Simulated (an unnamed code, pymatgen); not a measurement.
**Li2CoCl2F2: diffraction from a script**

Aim: the powder lines of Li2CoCl2F2, from the structure by a short script. The structure is made up (other elements in a known structure type) and was relaxed with DFT (PBEsol) in that symmetry; it need not be stable.

Library: pymatgen 2026.9.24; kinematic powder X-ray diffraction, neutral independent atoms without anomalous dispersion, Lorentz-polarisation factor of an unpolarised beam without monochromator.

## Run 1: Cu Kα1 X-rays, λ = 1.54056 Å

File sample.cif:

```cif
data_sample
_cell_length_a 6.32277
_cell_length_b 9.78391
_cell_length_c 3.14685
_cell_angle_alpha 90.0000
_cell_angle_beta 90.0000
_cell_angle_gamma 90.0000
_space_group_name_H-M_alt 'Cmmm'
_space_group_IT_number 65
loop_
_space_group_symop_operation_xyz
  'x,y,z'
  '-x,-y,-z'
  '-x,-y,z'
  'x,y,-z'
  'x,-y,-z'
  '-x,y,z'
  '-x,y,-z'
  'x,-y,z'
  'x+1/2,y+1/2,z'
  '-x+1/2,-y+1/2,-z'
  '-x+1/2,-y+1/2,z'
  'x+1/2,y+1/2,-z'
  'x+1/2,-y+1/2,-z'
  '-x+1/2,y+1/2,z'
  '-x+1/2,y+1/2,-z'
  'x+1/2,-y+1/2,z'
loop_
_atom_site_label
_atom_site_type_symbol
_atom_site_fract_x
_atom_site_fract_y
_atom_site_fract_z
_atom_site_occupancy
  Co1 Co 0.000000 0.000000 0.000000 1
  Cl1 Cl 0.26462 0.000000 0.500000 1
  F1 F 0.500000 0.28318 0.000000 1
  Li1 Li 0.250000 0.250000 0.500000 1
```

File run.py:

```python
from pymatgen.analysis.diffraction.xrd import XRDCalculator
from pymatgen.io.cif import CifParser

s = CifParser("sample.cif", occupancy_tolerance=1.01).parse_structures(primitive=False)[0]
print(s.composition.formula, "|", len(s), "sites | density %.3f g/cm^3" % s.density)
calc = XRDCalculator(wavelength="CuKa1", debye_waller_factors={"Co": 0.43, "Cl": 0.43, "F": 0.63, "Li": 0.6})
pat = calc.get_pattern(s, two_theta_range=(5, 75))
from math import pi
print("  2theta        Q        d        I  hkl")
for tt, d, i, hkls in zip(pat.x, pat.d_hkls, pat.y, pat.hkls):
    if i >= 1:
        print(f"{tt:8.3f} {2 * pi / d:8.4f} {d:8.4f} {i:8.2f}  " + " ".join("(" + " ".join(map(str, h["hkl"])) + ")x%d" % h["multiplicity"] for h in hkls))
```

```console
$ python run.py
```

```text
Li4 Co2 Cl4 F4 | 14 sites | density 3.100 g/cm^3
  2theta        Q        d        I  hkl
  16.681   1.1832   5.3104   100.00  (1 1 0)x4
  18.119   1.2844   4.8920    81.24  (0 2 0)x2
  28.204   1.9875   3.1614     1.40  (2 0 0)x2
  28.337   1.9967   3.1469     1.22  (0 0 1)x2
  30.824   2.1678   2.8984     5.39  (1 3 0)x4
  33.061   2.3209   2.7072    51.17  (1 1 1)x8
  33.728   2.3664   2.6552     4.72  (2 2 0)x4
  33.842   2.3741   2.6466     4.99  (0 2 1)x4
  36.712   2.5688   2.4460    45.58  (0 4 0)x2
  40.409   2.8172   2.2303    76.57  (2 0 1)x4
  42.361   2.9472   2.1319     8.93  (1 3 1)x8
  43.908   3.0496   2.0603    14.52  (3 1 0)x4
  44.615   3.0962   2.0293    25.53  (2 2 1)x8
  48.669   3.3612   1.8693    10.11  (1 5 0)x4
  51.590   3.5496   1.7701     3.89  (3 3 0)x4
  53.086   3.6451   1.7237     5.19  (3 1 1)x8
  55.730   3.8125   1.6480    44.21  (2 4 1)x8
  56.377   3.8532   1.6307     4.70  (0 6 0)x2
  57.278   3.9095   1.6071    14.69  (1 5 1)x8
  58.327   3.9750   1.5807    10.33  (4 0 0)x2
  58.623   3.9933   1.5734    10.69  (0 0 2)x2
  61.407   4.1649   1.5086     4.76  (1 1 2)x8
  61.609   4.1773   1.5041     4.15  (4 2 0)x4
  61.895   4.1948   1.4979     4.54  (0 2 2)x4
  64.980   4.3816   1.4340     5.84  (3 5 0)x4
  67.702   4.5438   1.3828     1.18  (1 3 2)x8
  70.930   4.7328   1.3276     9.02  (4 4 0)x4
  71.196   4.7482   1.3233     9.43  (0 4 2)x4
  71.630   4.7732   1.3163     8.31  (2 6 1)x8
  72.356   4.8150   1.3049     3.42  (3 5 1)x8
```

Time and hardware: 1.8 s on 4 threads of Arm Neoverse V1, on a shared host, peak memory 0.18 GiB.

30 lines are printed; the strongest is 110 at 16.68° (d = 5.310 Å).

**Reading.** The cell of run 1 is orthorhombic, Cmmm. All indices obey h+k=2n, so the lattice is C-centred (C). The space group sets no further condition on zones or rows. Absences alone leave C222, Cmm2, C2mm, Cm2m and Cmmm; intensities must choose among them.

[Logs are printed without paths, hosts, clocks, repeated set-up lines and the standing remarks that a program may print on its own settings, such as how far it seeks lower states.]

[A formula made up here can match a known compound.]
